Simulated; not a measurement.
# Quasiparticle gap of SiSO (1T monolayer (Janus))

How far does one-shot GW move the PBEsol gap of SiSO (1T monolayer (Janus))?

Main program and level: unnamed code; PBEsol, then G0W0 on it, plane waves, PAW.

## Step 1: Starting point

The cell holds 3 atoms: 1 Si, 1 O and 1 S. Its edges and angles: a = 2.834 Å, b = 2.834 Å, c = 31.800 Å, α = 90.0°, β = 90.0°, γ = 120.0°. Vacuum lies along c.

The start is a generated structure, not a measured one. The Coulomb interaction is cut off across the vacuum.

## Step 2: Relaxation

A relaxation at this level of theory: leftover forces would pass straight into the levels.

This step: DFT, PBEsol, plane waves, PAW; PAW set soft_1.

Contents of input.yaml:

```yaml
crystal:
  lattice:
    - [2.83383294, 0.0, 0.0]
    - [-1.41691647, 2.4541713161, 0.0]
    - [0.0, 0.0, 31.8]
  atoms:
    - { symbol: Si, position: [0.0, 0.0, 0.5] }
    - { symbol: O, position: [0.3333333333, 0.6666666667, 0.5362105059] }
    - { symbol: S, position: [0.6666666667, 0.3333333333, 0.4637894941] }
  periodic: [true, true, false]
kpoints:
  mp_grid: { grid: [9, 9, 1] }
hamiltonian:
  xc: pbesol
  pseudopotentials: { kind: paw, paw: { folder: soft_1 }, xc_functional: pbe }
scf:
  occupations: { method: fermi_dirac, width: 0.02 }
relax:
  f_tol: 0.01
  max_steps: 100
  cell: {}
```

The run is started by

```sh
$ dft run input.yaml --threads 4 --pin off --max-ram 17510MiB --backend cpu --events-out ev --progress --plain --runs-dir out
```

Numbers of over 12 decimals in the logs are rounded to 6 here.

Log:

```text
Engine: dft, aarch64-unknown-linux-gnu
Pseudopotentials: kind: paw
Pseudopotential: Si, paw, valence charge 4, recommended cutoff 420 eV (normal), soft_1/Si.paw
Pseudopotential: O, paw, valence charge 6, recommended cutoff 420 eV (normal), soft_1/O.paw
Pseudopotential: S, paw, valence charge 6, recommended cutoff 420 eV (normal), soft_1/S.paw
Functional definition: PBEsol
  exchange = pbesol_x
  correlation = pbesol_c
Crystal: 3 atoms, lattice volume = 221.160 Å³
Basis set: ecut = 420 eV, 4367 PW (Γ), exchange–correlation on 40×40×432 points (8 copies of the dense FFT grid, shifted against one another)
Bands: 12, of which v1, the nominal top of the filled ones, is band 8 counted from 1 (7 counted from 0)
Symmetry: 6 space group operations
Space group: P3m1 (ITA 156), of the structure as read, at distance tolerance 6.0e-5 Å
k-points: 12 of 81 (time reversal used)
Non-local potential: Si, projectors of the file, l = 0: 2, l = 1: 2, l = 2: 1
Non-local potential: O, projectors of the file, l = 0: 2, l = 1: 2, l = 2: 1
Non-local potential: S, projectors of the file, l = 0: 2, l = 1: 2, l = 2: 1
PAW form: soft (Blöchl's): semilocal exchange-correlation on the pseudo side does not see the compensation charge
PAW frozen core: Si, regenerated for the run's functional, and the local potential with it (the file was generated under x = pbe(κ = 0.804, μ = 0.219515), c = pbe(β = 0.066725))
PAW frozen core: O, regenerated for the run's functional, and the local potential with it (the file was generated under x = pbe(κ = 0.804, μ = 0.219515), c = pbe(β = 0.066725))
PAW frozen core: S, regenerated for the run's functional, and the local potential with it (the file was generated under x = pbe(κ = 0.804, μ = 0.219515), c = pbe(β = 0.066725))
PAW one-centre angular grid: Si, 110 points (default); XC on 64 Gauss nodes
PAW one-centre angular grid: O, 110 points (default); XC on 64 Gauss nodes
PAW one-centre angular grid: S, 110 points (default); XC on 64 Gauss nodes
Initial density: superposition of atomic densities (neutral atoms: chi_scale 0, normalization atom)
Initial wavefunctions: pseudopotential atomic-orbital guess
Functional: x = pbesol(κ = 0.804, μ = 0.123457), c = pbesol(β = 0.046)
SCF iter   1: F=—  HF=-2068.247649 eV  |F-HF|=—  |Δ(HF+E_count)|=         —  Δρ=4.54e-2  dr2=7.27e0  ethr=3.10e-3  ⟨swp⟩=19.1  Hψ=2393  notcnv=0
preconditioner: auto → none  [insulator: Δε(μ)=3.263 eV  Ē_g=14.505 eV  σ=0.020 eV  W_gap=1.00  n_scr=16 (ndim 8)  ℏωp=10.0 eV  f_vac=0.800  D(μ)=0.00/eV (n_scr^D=0)  ε∞_Penn≈1.5]
SCF iter   2: F=—  HF=-2074.050860 eV  |F-HF|=—  |Δ(HF+E_count)|=    5.80e0  Δρ=1.26e-1  dr2=2.34e2  ethr=3.10e-3  ⟨swp⟩=9.4  Hψ=832  notcnv=0  defer=8  recentre
preconditioner: auto → LDOS  [insulator: Δε(μ)=0.214 eV  Ē_g=10.519 eV  σ=0.020 eV  W_gap=0.99  n_scr=16 (ndim 8)  ℏωp=10.0 eV  f_vac=0.807  D(μ)=0.11/eV (n_scr^D=2)  ε∞_Penn≈1.9  β→1.0]
SCF iter   3: F=—  HF=-2067.637605 eV  |F-HF|=—  |Δ(HF+E_count)|=    6.41e0  Δρ=3.41e-2  dr2=4.47e0  ethr=3.10e-3  ⟨swp⟩=6.8  Hψ=747  notcnv=0
SCF iter   4: F=—  HF=-2067.042797 eV  |F-HF|=—  |Δ(HF+E_count)|=   5.95e-1  Δρ=1.91e-2  dr2=1.30e0  ethr=3.10e-3  ⟨swp⟩=4.7  Hψ=430  notcnv=0
SCF iter   5: F=—  HF=-2066.788386 eV  |F-HF|=—  |Δ(HF+E_count)|=   2.54e-1  Δρ=3.24e-3  dr2=3.58e-2  ethr=3.10e-3  ⟨swp⟩=5.1  Hψ=479  notcnv=0
SCF iter   6: F=—  HF=-2066.783666 eV  |F-HF|=—  |Δ(HF+E_count)|=   4.72e-3  Δρ=1.64e-3  dr2=9.46e-3  ethr=2.24e-4  ⟨swp⟩=5.5  Hψ=504  notcnv=0
SCF iter   7: F=—  HF=-2066.781646 eV  |F-HF|=—  |Δ(HF+E_count)|=   2.02e-3  Δρ=4.18e-4  dr2=6.19e-4  ethr=5.91e-5  ⟨swp⟩=3.6  Hψ=303  notcnv=0
SCF iter   8: F=—  HF=-2066.781604 eV  |F-HF|=—  |Δ(HF+E_count)|=   4.18e-5  Δρ=1.28e-4  dr2=2.34e-4  ethr=3.87e-6  ⟨swp⟩=4.5  Hψ=363  notcnv=0
SCF iter   9: F=—  HF=-2066.781593 eV  |F-HF|=—  |Δ(HF+E_count)|=   1.09e-5  Δρ=7.49e-5  dr2=1.41e-4  ethr=1.46e-6  ⟨swp⟩=1.7  Hψ=206  notcnv=0
SCF iter  10: F=—  HF=-2066.781576 eV  |F-HF|=—  |Δ(HF+E_count)|=   1.73e-5  Δρ=5.01e-5  dr2=2.46e-5  ethr=8.84e-7  ⟨swp⟩=4.4  Hψ=333  notcnv=0
SCF iter  11: F=—  HF=-2066.781613 eV  |F-HF|=—  |Δ(HF+E_count)|=   3.74e-5  Δρ=1.01e-5  dr2=4.63e-7  ethr=1.54e-7  ⟨swp⟩=2.7  Hψ=239  notcnv=0
SCF iter  12: F=-2066.781613 eV  HF=-2066.781613 eV  |F-HF|=1.29e-9  |Δ(HF+E_count)|=   1.65e-7  Δρ=3.28e-6  dr2=2.39e-8  ethr=6.25e-10  ⟨swp⟩=9.5  Hψ=900  notcnv=0
SCF 1 converged in 12 iterations: F = -2066.781613 eV  dr2 = 2.39e-8
  greatest PAW one-centre occupation: 0.871 electrons in one spin orbital (limit 2), on the S atom at site 2 (counted from 0), in its partial waves of l = 0
relax step   1: F+E_penalty+E_count = -2066.78161344 eV  Δ(F+E_penalty+E_count) = +0.000e0 eV  max|allowed force component| = 1.081e1 eV/Å  Δτ_max = 0.0000 Å  P = +20.165 N/m  Ω = 221.160 Å³  fix = [c, alpha, beta]  reactions: c +0.000 N/m  (12 SCF iters, dr2 threshold 1.00e-7 eV, accepted)
[... from here on, the SCF cycles and remarks between the steps are left out ...]
relax step   2: F+E_penalty+E_count = -2068.38080767 eV  Δ(F+E_penalty+E_count) = -1.599e0 eV  max|allowed force component| = 1.369e0 eV/Å  Δτ_max = 0.1421 Å  P = +0.693 N/m  Ω = 243.247 Å³  energy of the carried Pulay correction = -4.978e-3 eV  fix = [c, alpha, beta]  reactions: c +0.000 N/m  (9 SCF iters, dr2 threshold 3.00e-7 eV, accepted)
relax step   3: F+E_penalty+E_count = -2068.40701020 eV  Δ(F+E_penalty+E_count) = -2.620e-2 eV  max|allowed force component| = 2.861e-1 eV/Å  Δτ_max = 0.0208 Å  P = +0.067 N/m  Ω = 244.038 Å³  energy of the carried Pulay correction = -5.147e-3 eV  fix = [c, alpha, beta]  reactions: c +0.000 N/m  (7 SCF iters, dr2 threshold 3.00e-7 eV, accepted)
relax step   4: F+E_penalty+E_count = -2068.40825001 eV  Δ(F+E_penalty+E_count) = -1.240e-3 eV  max|allowed force component| = 3.495e-2 eV/Å  Δτ_max = 0.0074 Å  P = +0.017 N/m  Ω = 244.332 Å³  energy of the carried Pulay correction = -5.210e-3 eV  fix = [c, alpha, beta]  reactions: c +0.000 N/m  (7 SCF iters, dr2 threshold 3.00e-7 eV, accepted)
relax step   5: F+E_penalty+E_count = -2068.40832247 eV  Δ(F+E_penalty+E_count) = -7.246e-5 eV  max|allowed force component| = 4.409e-3 eV/Å  Δτ_max = 0.0019 Å  P = +0.017 N/m  Ω = 244.207 Å³  energy of the carried Pulay correction = -5.183e-3 eV  fix = [c, alpha, beta]  reactions: c +0.000 N/m  (5 SCF iters, dr2 threshold 7.63e-8 eV, accepted)
relax step   6: F+E_penalty+E_count = -2068.41734227 eV  Δ(F+E_penalty+E_count) = -9.020e-3 eV  max|allowed force component| = 6.644e-3 eV/Å  Δτ_max = 0.0000 Å  P = +0.239 N/m  Ω = 244.207 Å³  fix = [c, alpha, beta]  reactions: c +0.000 N/m  stress off target by 2.39e-1 N/m on what of the cell is left free  SCF on the basis re-selected at this cell (its energy is not comparable with the rows above)  (8 SCF iters)
relax step   7: F+E_penalty+E_count = -2068.41739081 eV  Δ(F+E_penalty+E_count) = -4.853e-5 eV  max|allowed force component| = 7.834e-3 eV/Å  Δτ_max = 0.0011 Å  P = +0.080 N/m  Ω = 244.650 Å³  energy of the carried Pulay correction = -8.555e-5 eV  fix = [c, alpha, beta]  reactions: c +0.000 N/m  (5 SCF iters, dr2 threshold 9.43e-8 eV, accepted)
relax step   8: F+E_penalty+E_count = -2068.41737088 eV  Δ(F+E_penalty+E_count) = +1.993e-5 eV  max|allowed force component| = 4.657e-4 eV/Å  Δτ_max = 0.0001 Å  P = +0.003 N/m  Ω = 244.827 Å³  energy of the carried Pulay correction = -1.200e-4 eV  fix = [c, alpha, beta]  reactions: c +0.000 N/m  (6 SCF iters, dr2 threshold 1.05e-8 eV, accepted)
relax step   9: F+E_penalty+E_count = -2068.41749886 eV  Δ(F+E_penalty+E_count) = -1.280e-4 eV  max|allowed force component| = 4.293e-4 eV/Å  Δτ_max = 0.0000 Å  P = +0.004 N/m  Ω = 244.827 Å³  fix = [c, alpha, beta]  reactions: c +0.000 N/m  stress off target by 4.44e-3 N/m on what of the cell is left free  SCF on the basis re-selected at this cell (its energy is not comparable with the rows above)  (7 SCF iters)
basis re-selected at this cell: Δ(F+E_penalty+E_count) = -1.280e-4 eV, ΔP = +0.001 N/m vs the last step (what re-selecting the basis moved, of the pressure what is left beyond the Pulay correction that the steps carried, after the strain that the cell walked since its last selection, with what the two solves' SCF thresholds leave and, on support functions, any second-order correction that the steps lacked; it is no m [...]
SCF converged after 7 iterations
Free energy (F): -2068.417499 eV
Harris-Foulkes:  -2068.417499 eV  (|F-HF|=3.53e-8)
Internal energy: -2068.417499 eV  (E = F + TS)
E sigma→0 (E₀):  -2068.417499 eV
Fermi energy:    -4.785869 eV
--- Per-component energies (eV) ---
  E_band       = -215.162782
  E_kinetic    = 322.814466
  E_local      = -20576.103269  (includes V_loc(G=0)·N_el)
  E_nonlocal   = 107.317465
  E_hartree    = 10104.776901
  E_xc         = -217.153601
  E_vxc        = -224.579869  (∫ρ·V_xc dr)
  E_paw        = -1246.583557  (= ΣΔE_a)
  E_vpaw       = -54.166258  (= ΣTr[D̂ρ^β])
  E_aug_tail   = 0.000801  (compensation charges beyond the density's cutoff)
  E_ewald      = 9436.384497
  E_core_change = 0.128798  (= ΣΔE_core)
  E_smearing   = -0.000000  (= −TS)
  E_closure    = 0.000000  (closes the sum)
  Σ components = -2068.417499   (vs F -2068.417499, Δ=0.00e0)
--- Forces (eV/Å), atoms counted from 1 ---
  atom   1  Si     0.00000000    -0.00000000    -0.00042963
  atom   2  O      0.00000000     0.00000000     0.00013894
  atom   3  S      0.00000000    -0.00000000     0.00028962
  max |Σ_I F_I| component: 1.07e-6 eV/Å
--- 2D stress c σ (N/m, compression-positive) ---
        0.004439      -0.000000      -0.000000
       -0.000000       0.004439      -0.000000
       -0.000000      -0.000000       0.000000
  P = ½ c Tr σ = 0.0044 N/m
--- Relaxed structure (7 steps of the walk, 7 accepted, 2 SCFs on fresh bases) ---
  F+E_penalty+E_count = -2068.41749886 eV   max|allowed force component| = 4.293e-4 eV/Å   (the final SCF, on the basis selected at the relaxed cell)
  cell:  # Å, volume = 244.8272 Å³
    - [2.981611, 0.0, 0]
    - [-1.490805, 2.582151, 0]
    - [0, 0, 31.8]
  atoms:
    - { symbol: Si, position: [0, 0, 0.505301] }
    - { symbol: O, position: [0.333333, 0.666667, 0.532544] }
    - { symbol: S, position: [0.666667, 0.333333, 0.462155] }
```

It took 12 s on 4 threads of Arm Neoverse V1, shared host; peak memory 0.43 GiB; 40 s of CPU time.

Relaxation path:

```csv
step,energy less that of the first step (eV),largest force component (eV/Å),volume (Å³)
1,0.0000,10.8075,221.16
2,-1.5992,1.3690,243.25
3,-1.6254,0.2861,244.04
4,-1.6266,0.0350,244.33
5,-1.6267,0.0044,244.21
6*,-1.6357,0.0066,244.21
7,-1.6358,0.0078,244.65
8,-1.6358,0.0005,244.83
9*,-1.6359,0.0004,244.83
```

Relaxation steps marked * repeat the geometry before them on a plane-wave basis chosen anew for their cell, so energy and pressure can jump there.

Forces are held to the 6 operations that the run works with; a distortion that breaks them can't arise in this run.

```csv
cell as run,before,after,change
a (Å),2.834,2.982,+5.2 %
b (Å),2.834,2.982,+5.2 %
```

The atoms that moved most (Å, along periodic axes as changes of fractional coordinates times the final cell, across vacuum about the mean position):

| atom | dx | dy | dz | length |
| --- | --- | --- | --- | --- |
| Si1 | 0.000 | 0.000 | 0.169 | 0.169 |
| O2 | 0.000 | 0.000 | -0.117 | 0.117 |
| S3 | 0.000 | 0.000 | -0.052 | 0.052 |

The relaxed structure:

```
Si O S
1.0
     2.98161    0.00000    0.00000
    -1.49081    2.58215    0.00000
     0.00000    0.00000   31.80000
Si O S
1 1 1
Direct
  0.00000 0.00000 0.50530
  0.33333 0.66667 0.53254
  0.66667 0.33333 0.46216
```

## Step 3: The PBEsol band structure

Levels along a band path, at the cheap level, show where the edges lie and whether the meshes to come will hold them.

The cell differs from the one that the last finished run ended in (c 31.800 → 27.700 Å).

Contents of input.yaml:

```yaml
crystal:
  lattice:
    - [2.9816107688, 0.0, 0.0]
    - [-1.4908053844, 2.58215067, 0.0]
    - [0.0, 0.0, 27.7]
  atoms:
    - { symbol: Si, position: [0.0, 0.0, 0.509127614] }
    - { symbol: O, position: [0.3333333333, 0.6666666667, 0.540403649] }
    - { symbol: S, position: [0.6666666667, 0.3333333333, 0.459596351] }
  periodic: [true, true, false]
kpoints:
  mp_grid: { grid: [9, 9, 1] }
  band_path:
    path:
      - [0, 0, 0]
      - [0.5, 0, 0]
      - [0.3333333333333, 0.3333333333333, 0]
      - [0, 0, 0]
    npoints: 10
hamiltonian:
  xc: pbesol
  pseudopotentials: { kind: paw, paw: { folder: soft_1 }, xc_functional: pbe }
scf:
  occupations: { method: fermi_dirac, width: 0.02 }
  n_extra_bands: 5
output:
  eigenvalues: true
  forces: true
  stress: true
  write_density: true
  write_potential: true
  elf: true
  volumetric_format: npy
```

Log:

```text
[...]
Crystal: 3 atoms, lattice volume = 213.261 Å³
Basis set: ecut = 420 eV, 4077 PW (Γ), exchange–correlation on 40×40×384 points (8 copies of the dense FFT grid, shifted against one another)
Bands: 13, of which v1, the nominal top of the filled ones, is band 8 counted from 1 (7 counted from 0)
Symmetry: 6 space group operations
[...]
k-points: 12 of 81 (time reversal used)
[...]
SCF iter   1: F=—  HF=-2069.653359 eV  |F-HF|=—  |Δ(HF+E_count)|=         —  Δρ=4.44e-2  dr2=4.36e0  ethr=3.10e-3  ⟨swp⟩=17.0  Hψ=2257  notcnv=0
[...]
SCF iter   9: F=-2068.417494 eV  HF=-2068.417494 eV  |F-HF|=6.58e-9  |Δ(HF+E_count)|=   1.81e-7  Δρ=3.47e-6  dr2=1.11e-8  ethr=6.25e-10  ⟨swp⟩=27.4  Hψ=2097  notcnv=0
SCF 1 converged in 9 iterations: F = -2068.417494 eV  dr2 = 1.11e-8
[...]
NSCF: frozen V_eff on 31 k-points
WARN: The output density's exchange-correlation potential varies sharply where the density is thin. Do not read a vacuum level from v_tot or v_xc, or from such a field of the output density. On a cell that repeats whose density bears no net charge and no dipole along the vacuum's axis use v_es (v_loc + v_h of the components); under efield.dipole_correction with no amplitude use v_es + v_field, which holds any externa [...]
SCF converged after 9 iterations
Free energy (F): -2068.417494 eV
[...]
Internal energy: -2068.417494 eV  (E = F + TS)
E sigma→0 (E₀):  -2068.417494 eV
Fermi energy:    -4.785922 eV
[...]
--- Forces (eV/Å), atoms counted from 1 ---
  atom   1  Si     0.00000000    -0.00000000    -0.00043223
  atom   2  O      0.00000000     0.00000000     0.00009136
  atom   3  S      0.00000000    -0.00000000     0.00027295
  max |Σ_I F_I| component: 6.79e-5 eV/Å
--- 2D stress c σ (N/m, compression-positive) ---
        0.004395       0.000000       0.000000
        0.000000       0.004395       0.000000
        0.000000       0.000000       0.000000
  P = ½ c Tr σ = 0.0044 N/m
--- Band table (eV; the first three rows and the last of 12) ---
  k-point 0: bands = [... 4 lower, -10.1612, -8.4532, -5.3861, -5.3861, -4.1996, -0.5494 (-0.5549°), -0.0189, 0.4363, ... 1 higher]
  k-point 1: bands = [... 4 lower, -10.3199, -8.2665, -6.6796, -5.6530, -3.5941, -0.3507 (-0.3539°), 0.0023 (0.0001°), 0.3354, ... 1 higher]
  k-point 2: bands = [... 4 lower, -10.6899, -8.9220, -8.0048, -6.2149, -2.6246, -0.9863 (-0.9863°), 0.2166 (0.2160°), 1.0501, ... 1 higher]
  k-point 11: bands = [... 4 lower, -12.1940, -11.5200, -8.4983, -7.7120, -2.0045, 0.0858, 1.5504, 2.3872, ... 1 higher]
  ° read free of the cell's end (the report's vacuum.weakly_bound_levels)
```

The job ended after 3.8 s (4 threads; peak memory 0.42 GiB).

In the SCF lines HF is the Harris–Foulkes energy and dr2 the Hartree energy of the density residual, in eV; the loop may stop once dr2 is under the threshold and the program's other checks hold. Hψ counts applications of the Hamiltonian.

Numbers from this step:

- filled bands: 8
- gap: 1.186 eV
- valence top at: Γ
- conduction bottom at: Γ
- least direct gap: 1.186 eV
- cell height: 27.70 Å
- thickness between outer atoms: 2.238 Å
- ionisation potential (top face): 5.589 eV
- electron affinity (top face): 4.402 eV

The gap is direct, at Γ.

Electronic bands along the path, in eV, zero at the top of the highest nominally filled band; v1 is the highest filled band, c1 the lowest empty one:

| point | v4 | v3 | v2 | v1 | c1 | c2 | c3 | c4 |
| --- | --- | --- | --- | --- | --- | --- | --- | --- |
| Γ | -4.78 | -3.07 | 0.00 | 0.00 | 1.19 | 4.84 | 5.37 | 5.82 |
| halfway | -5.40 | -3.99 | -2.60 | -0.97 | 2.78 | 4.38 | 5.66 | 6.68 |
| M | -5.94 | -4.26 | -2.70 | -1.68 | 1.35 | 5.02 | 5.45 | 7.59 |
| halfway | -6.79 | -4.73 | -2.92 | -2.42 | 2.62 | 6.09 | 6.54 | 7.12 |
| K | -6.81 | -6.13 | -3.11 | -2.33 | 3.38 | 5.47 | 6.94 | 7.77 |
| halfway | -5.92 | -3.94 | -2.77 | -1.87 | 3.39 | 4.91 | 6.26 | 7.10 |
| Γ | -4.78 | -3.07 | 0.00 | 0.00 | 1.19 | 4.84 | 5.37 | 5.82 |

ELF in the ca plane at fractional y = 0.000, with atoms of Si within 0.2 Å of it. It is the smooth field of the valence electrons, not physical close to the nuclei.

Values, 5 rows by 16 columns, each cell a mean:
```
0.00 0.00 0.00 0.00 0.01 0.09 0.35 0.34 0.31 0.06 0.00 0.00 0.00 0.00 0.00 0.00
0.00 0.00 0.00 0.00 0.09 0.53 0.72 0.46 0.51 0.25 0.02 0.00 0.00 0.00 0.00 0.00
0.00 0.00 0.00 0.00 0.16 0.70 0.76 0.35 0.52 0.37 0.04 0.00 0.00 0.00 0.00 0.00
0.00 0.00 0.00 0.00 0.05 0.37 0.63 0.48 0.47 0.16 0.01 0.00 0.00 0.00 0.00 0.00
0.00 0.00 0.00 0.00 0.01 0.04 0.24 0.30 0.24 0.05 0.00 0.00 0.00 0.00 0.00 0.00
```
Columns run along c (16.0 Å, from fractional 0.24 to 0.81 of the cell), rows up along a (3.0 Å). Atoms in or near the plane, at fractional coordinates: Si at (0.51, 0.00).

Valence density in the ca plane at fractional y = 0.000, with atoms of Si within 0.2 Å of it. It is the smooth field of the valence electrons, not physical close to the nuclei.

Ten even steps from '0' (0.00 e/Å³) to '9' (0.67 e/Å³), each cell a mean:
```
00000000000000000001355323320000000000000000
00000000000000000013567545421000000000000000
00000000000000000135887555641000000000000000
00000000000000000147996446752000000000000000
00000000000000000136996545652000000000000000
00000000000000000124677555531000000000000000
00000000000000000012356434420000000000000000
00000000000000000001245212310000000000000000
```
Columns run along c (16.0 Å, from fractional 0.20 to 0.77 of the cell), rows up along a (3.0 Å). Atoms in or near the plane, at fractional coordinates: Si at (0.51, 0.00).

[end of part 1 of 2]

[Paths, hosts, dates, memory and timing lines, banners, echoed tables and standing remarks are left out of the program output.]

[Logs are printed without paths, hosts, clocks, repeated set-up lines and the standing remarks that a program may print on its own settings, such as how far it seeks lower states.]

[Runs of the session that timed out or met a known fault of the program may be left out.]

[Cells called generated may have been cut or substituted from an entry of the Crystallography Open Database or the Materials Project.]

[Hosts, paths, dates, database ids (printed as entryN), source tags and the programs' standing remarks are cut or masked in the printed files.]
